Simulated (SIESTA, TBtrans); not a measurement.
# 5 atomic layers of AlP(001), P-terminated, between Pt(100) leads (relaxed at zero bias, lead layers held): electron transport, part 3 of 3

Aim: how much does the transmission of 5 atomic layers of AlP(001), P-terminated, between Pt(100) leads (relaxed at zero bias, lead layers held) hang on the level of theory, and what does each level cost? The current runs along the third cell vector; the first and last atoms are layers of the leads.

SIESTA 5.4.2 and TBtrans 5.4.2; PBE, numerical atomic orbitals (DZP), PseudoDojo norm-conserving files converted to PSML; other levels are named step by step (the session's first sound run).

So far, conductance (G₀): step 5 (transmission at zero bias, case PBE, DZP, periodic) 0.383. Also open channels of the lead: step 5 4.12.

### 6. Self-consistent junction, 0 V, case basis SZP

This step: PBE, numerical atomic orbitals (SZP), PseudoDojo norm-conserving files converted to PSML; periodic run of the junction (SIESTA 5.4.2).

Changed here: basis SZP. A smaller basis is cheaper as a rule and a larger one more complete; the conductance shows what that is worth. The electrode was run again at this level first.

DEV.fdf reads:

```
SystemLabel DEV
NumberOfAtoms 31
NumberOfSpecies 3
%block ChemicalSpeciesLabel
  1 78 Pt
  2 15 P
  3 13 Al
%endblock ChemicalSpeciesLabel
LatticeConstant 1.0 Ang
%block LatticeVectors
  3.970000 0.000000 0.000000
  0.000000 3.970000 0.000000
  0.000000 0.000000 32.308392
%endblock LatticeVectors
AtomicCoordinatesFormat Ang
%block AtomicCoordinatesAndAtomicSpecies
  0.000000 0.000000 0.992500 1
  1.985000 1.985000 0.992500 1
  1.985000 0.000000 2.977500 1
  0.000000 1.985000 2.977500 1
  0.000000 0.000000 4.962500 1
  1.985000 1.985000 4.962500 1
  1.985000 0.000000 6.947500 1
  0.000000 1.985000 6.947500 1
  0.000000 -0.000000 8.958682 1
  1.985000 1.985000 8.899819 1
  1.985000 0.000000 10.963438 1
  0.000000 1.985000 11.027878 1
  0.000000 -0.000000 12.376457 2
  1.985000 0.000000 13.790638 3
  1.985000 1.985000 15.161599 2
  0.000000 1.985000 16.532187 3
  0.000000 0.000000 17.947472 2
  1.985000 0.000000 19.295372 1
  -0.000000 1.985000 19.359198 1
  0.000000 0.000000 21.368843 1
  1.985000 1.985000 21.430544 1
  1.985000 0.000000 23.395348 1
  0.000000 1.985000 23.381078 1
  0.000000 0.000000 25.360892 1
  1.985000 1.985000 25.360892 1
  1.985000 0.000000 27.345892 1
  0.000000 1.985000 27.345892 1
  0.000000 0.000000 29.330892 1
  1.985000 1.985000 29.330892 1
  1.985000 0.000000 31.315892 1
  0.000000 1.985000 31.315892 1
%endblock AtomicCoordinatesAndAtomicSpecies
XC.Functional GGA
XC.Authors PBE
PAO.BasisSize SZP
PAO.EnergyShift 0.01 Ry
PAO.SplitNorm 0.15
Mesh.Cutoff 300 Ry
ElectronicTemperature 300 K
Spin non-polarized
MaxSCFIterations 200
SCF.MustConverge true
SCF.DM.Tolerance 0.0001
SCF.H.Tolerance 0.001 eV
SCF.Mixer.Method Pulay
SCF.Mixer.Weight 0.05
SCF.Mixer.History 10
WriteMullikenPop 1
%block kgrid.MonkhorstPack
  8 0 0 0.0
  0 8 0 0.0
  0 0 2 0.0
%endblock kgrid.MonkhorstPack
%block TS.Elecs
  Left
  Right
%endblock TS.Elecs
%block TS.Elec.Left
  HS ELEC.TSHS
  DM-init bulk
  chemical-potential Left
  semi-inf-direction -A3
  electrode-position 1
  bulk true
  Eta 0.0001 eV
  Out-of-core true
  tbt.Out-of-core false
%endblock TS.Elec.Left
%block TS.Elec.Right
  HS ELEC.TSHS
  DM-init bulk
  chemical-potential Right
  semi-inf-direction +A3
  electrode-position end -1
  bulk true
  Eta 0.0001 eV
  Out-of-core true
  tbt.Out-of-core false
%endblock TS.Elec.Right
%block TS.ChemPots
  Left
  Right
%endblock TS.ChemPots
%block TS.ChemPot.Left
  mu V/2
  contour.eq
    begin
      C-Left
      T-Left
    end
%endblock TS.ChemPot.Left
%block TS.Contour.C-Left
  part circle
  from -120.0 eV + V/2 to -10 kT + V/2
  points 40
  method g-legendre
%endblock TS.Contour.C-Left
%block TS.Contour.T-Left
  part tail
  from prev to inf
  points 10
  method g-fermi
%endblock TS.Contour.T-Left
%block TS.ChemPot.Right
  mu -V/2
  contour.eq
    begin
      C-Right
      T-Right
    end
%endblock TS.ChemPot.Right
%block TS.Contour.C-Right
  part circle
  from -120.0 eV - V/2 to -10 kT - V/2
  points 40
  method g-legendre
%endblock TS.Contour.C-Right
%block TS.Contour.T-Right
  part tail
  from prev to inf
  points 10
  method g-fermi
%endblock TS.Contour.T-Right
TS.Elecs.Neglect.Principal true
TS.Contours.Eq.Pole 2.5 eV
%block TS.Contours.nEq
  neq
%endblock TS.Contours.nEq
%block TS.Contour.nEq.neq
  part line
  from -|V|/2 - 5 kT to |V|/2 + 5 kT
  delta 0.02 eV
  method mid-rule
%endblock TS.Contour.nEq.neq
Diag.ParallelOverK true
SaveElectrostaticPotential true
DM.UseSaveDM true
SolutionMethod diagon
TS.HS.Save true
```

The run is started by

```
$ OMP_NUM_THREADS=1 mpirun -n 4 siesta DEV.fdf > szp.scf0.out
```

Log:

```text
[...]
initatomlists: Number of atoms, orbitals, and projectors:     31   383   922
siesta: k-grid: Number of k-points = 77
Attempting to read DM from file... Failed...
InitMesh: MESH = 48 x 48 x 360 = 829440
[...]
iscf     Eharris(eV)        E_KS(eV)     FreeEng(eV)     dDmax    Ef(eV) dHmax(eV)
[...]
scf:   41   -93052.199482   -93052.199493   -93052.307716  0.000058 -2.542650  0.002986
   scf:   42   -93052.199437   -93052.199466   -93052.307719  0.000156 -2.542861  0.002034
   scf:   43   -93052.199451   -93052.199458   -93052.307719  0.000034 -2.543048  0.001331
   scf:   44   -93052.199453   -93052.199456   -93052.307719  0.000025 -2.543170  0.000763
[...]
SCF Convergence by DM+H criterion
max |DM_out - DM_in|         :     0.0000249981
max |H_out - H_in|      (eV) :     0.0007631563
SCF cycle converged after 44 iterations
siesta:         Total =  -93052.199456
siesta:         Fermi =      -2.543170
Job completed
```

Elapsed: 4.4 min, on 4 MPI ranks of Arm Neoverse V1, shared host; peak memory 1.2 GiB.

Numbers from this step:

| Item | Value |
| --- | --- |
| free energy | -93052.3077 eV |
| Fermi energy | -2.543 eV |
| orbitals | 383 |
| lead step | 0.007202 eV |

Counted from each run's Fermi level, the end layer's on-site energies lie 0.0072 eV from those of the bulk electrode, a small step on average. The largest force on an atom between the electrode layers is 0.34 eV/Å.

### 7. Transmission at zero bias, case basis SZP

This step: PBE, numerical atomic orbitals (SZP), PseudoDojo norm-conserving files converted to PSML; Hamiltonian of the periodic cell between leads' self-energies (TBtrans 5.4.2).

TBT.fdf reads:

```
TS.Voltage 0 eV
TBT.HS DEV.TSHS
%block TBT.k
  14 0 0 0.0
  0 14 0 0.0
  0 0 1 0.0
%endblock TBT.k
%block TBT.Contour.line
  from -1.02 eV to 1.02 eV
  delta 0.04 eV
  method mid-rule
%endblock TBT.Contour.line
TBT.T.Bulk true
TBT.DOS.Gf true
TBT.T.Eig 0
TBT.Elecs.Eta 0.0001 eV
%include DEV.fdf
```

The run is started by

```
$ OMP_NUM_THREADS=1 mpirun -n 4 tbtrans TBT.fdf > szp.tbt0.out
```

Log:

```text
[set-up: chosen lines alone; mixer, timer, moment and ruler lines and repeats of a warning are left out throughout]
                           *  WELCOME TO TBtrans  *
reinit: Reading from file TBT.fdf
reinit: System Label: DEV
tbt: Number of transport k-points = 100
tbt: Electronic temperature (reference)             =  300.0000 K
tbt: No applied bias
tbt:           >> Electrodes <<
tbt: >> Left
tbt:   Chemical shift                               =    0.000000 eV
tbt:   Electronic temperature                       =  300.000000 K
[...]
tbt:   Electronic temperature                       =  300.000000 K
tbt:   Electrode self-energy imaginary Eta          =  0.1000E-03 eV
ts:              >> TBtrans contour <<
 Left principal cell is perfect!
 Right principal cell is perfect!
Region (15): [A]-device
  [ 9 -- 23 ]
  [ 1 -- 8 ]
  [ 9 -- 14 ]
  [ 24 -- 31 ]
  [ 16 -- 23 ]
Region (3): [TRI] device region
tbt: [memory] sum of electrode and sparse: 7.523 MB
tbt: Estimated file size of DEV.TBT.nc: 7.518 MB
[...]
Currents (ensure entire Fermi function window):
Left -> Right, V [V] / I [A]:  0.00000     V /  0.00000     A
Left -> Right, V [V] / P [W]:  0.00000     V /  0.00000     W
```

Elapsed: 2.7 min, on 4 MPI ranks; peak memory 0.2 GiB.

This step gave:

| Quantity | Value |
| --- | --- |
| transmission at the Fermi level | 0.3691 |
| open channels of the lead | 4.175 |
| conductance | 0.3788 G₀ |
| conductance per area | 1.86e14 S/m² |

One spin. The transmission by energy, zero at the Fermi level:

energy (eV), transmission and a bar from the least value:
```
   -1.000      0.130 
   -0.960      0.126 
   -0.880      0.126 
   -0.840      0.128 
   -0.800      0.128 
   -0.720      0.134 #
   -0.680      0.130 
   -0.640      0.135 #
   -0.560      0.142 ##
   -0.520      0.148 ##
   -0.440      0.156 ###
   -0.400      0.185 ######
   -0.360      0.214 #########
   -0.280      0.250 #############
   -0.240      0.285 ################
   -0.200      0.314 ###################
   -0.120      0.377 ##########################
   -0.080      0.408 #############################
   -0.040      0.346 #######################
    0.000      0.369 #########################
    0.040      0.406 #############################
    0.080      0.418 ##############################
    0.120      0.385 ###########################
    0.200      0.356 ########################
    0.240      0.351 #######################
    0.280      0.349 #######################
    0.360      0.339 ######################
    0.400      0.277 ###############
    0.440      0.236 ###########
    0.520      0.203 ########
    0.560      0.208 ########
    0.640      0.200 ########
    0.680      0.211 #########
    0.720      0.230 ###########
    0.800      0.215 #########
    0.840      0.218 #########
    0.880      0.206 ########
    0.960      0.225 ##########
    1.000      0.227 ##########
```

The conductance is 0.379 G0, 1.1 % under that of the case PBE, DZP, periodic. Per area that is a resistance of 0.00537 Ω µm², or 4.88 fΩ m² once the contact resistance of the lead's 4.110 channels (thermal mean) is taken off.

### 8. Levels compared

This step: transmission of one junction over levels of basis, functional and code, with cost (SIESTA post-processed).

The levels are set side by side. They share one geometry, unless a row names other leads, so they differ by the settings that each row names.

Times from shared hosts. Ladder, by row:

| level | program | T at E_F, sum over listed spins | conductance (G0) | r.m.s. of T(E) from the first row | core-minutes, all zero-bias steps |
| --- | --- | --- | --- | --- | --- |
| PBE, DZP, periodic | TBtrans | 0.3769 | 0.3829 | 0 | 68.08 |
| basis SZP | TBtrans | 0.369 | 0.3788 | 0.008603 | 29.56 |

1e-10 stands for smaller values and for energies where a level's lead has no channel. The transmission by energy, zero at the Fermi level:

| energy (eV) | PBE, DZP, periodic | basis SZP |
| --- | --- | --- |
| -1.000 | 0.122 | 0.130 |
| -0.920 | 0.122 | 0.129 |
| -0.800 | 0.126 | 0.128 |
| -0.760 | 0.142 | 0.132 |
| -0.720 | 0.127 | 0.134 |
| -0.600 | 0.141 | 0.145 |
| -0.520 | 0.137 | 0.148 |
| -0.440 | 0.150 | 0.156 |
| -0.320 | 0.222 | 0.231 |
| -0.240 | 0.279 | 0.285 |
| -0.160 | 0.346 | 0.348 |
| -0.080 | 0.416 | 0.408 |
| -0.040 | 0.350 | 0.346 |
| 0.000 | 0.377 | 0.369 |
| 0.040 | 0.400 | 0.406 |
| 0.080 | 0.435 | 0.418 |
| 0.160 | 0.394 | 0.380 |
| 0.240 | 0.363 | 0.351 |
| 0.320 | 0.358 | 0.347 |
| 0.440 | 0.243 | 0.236 |
| 0.520 | 0.207 | 0.203 |
| 0.600 | 0.217 | 0.221 |
| 0.720 | 0.237 | 0.230 |
| 0.800 | 0.218 | 0.215 |
| 0.920 | 0.220 | 0.214 |
| 1.000 | 0.230 | 0.227 |

### 9. What came out

| Property | Result |
| --- | --- |
| conductance, PBE, DZP, periodic | 0.383 G₀ |
| conductance, basis SZP | 0.379 G₀ |
| largest force component left on a free atom in the relaxation shown, at its settings | 0.0903 eV/Å |

In words: The conductance is 0.383 G0 by PBE, DZP, periodic and spans 0.379 (basis SZP) to 0.383 G0 (PBE, DZP, periodic) over the 2 levels of the ladder counted here; side tests aren't counted. So the choice hardly matters here. In the case PBE, DZP, periodic the junction passes 9.3 % of what the lead's channels allow. Among rungs that give a conductance the cost spans 30 to 68 core-minutes on shared hosts, where costs within about 30 % count as alike and the number of cycles enters too; among the ladder's rungs the cheapest within 10 % of the conductance by PBE, DZP, periodic is basis SZP, a match at the Fermi level that need not hold over the whole curve. In the case PBE, DZP, periodic T(E) doesn't run one way near the Fermi level; it lies from 0.35 to 0.43 within 0.08 eV. The transverse mesh and the energy step were not refined, so the conductance is not shown to be converged. The barrier is strained to the lead's lattice, with one termination and registry; semilocal functionals give it too small a gap. Spin-orbit coupling is left out. Of the session's 8 records, 1 is not shown: repeated electrode runs and relaxations, cycles of the same form as earlier ones, some side tests of settings, or summaries that rest on unsound runs.

[Logs are printed without paths, hosts, clocks, repeated set-up lines and the standing remarks that a program may print on its own settings, such as how far it seeks lower states.]

[Hosts, paths, dates, database ids (printed as entryN), source tags and the programs' standing remarks are cut or masked in the printed files.]

[The hand estimate by Mott's formula is printed only where it lies within 25 % of the full integral.]
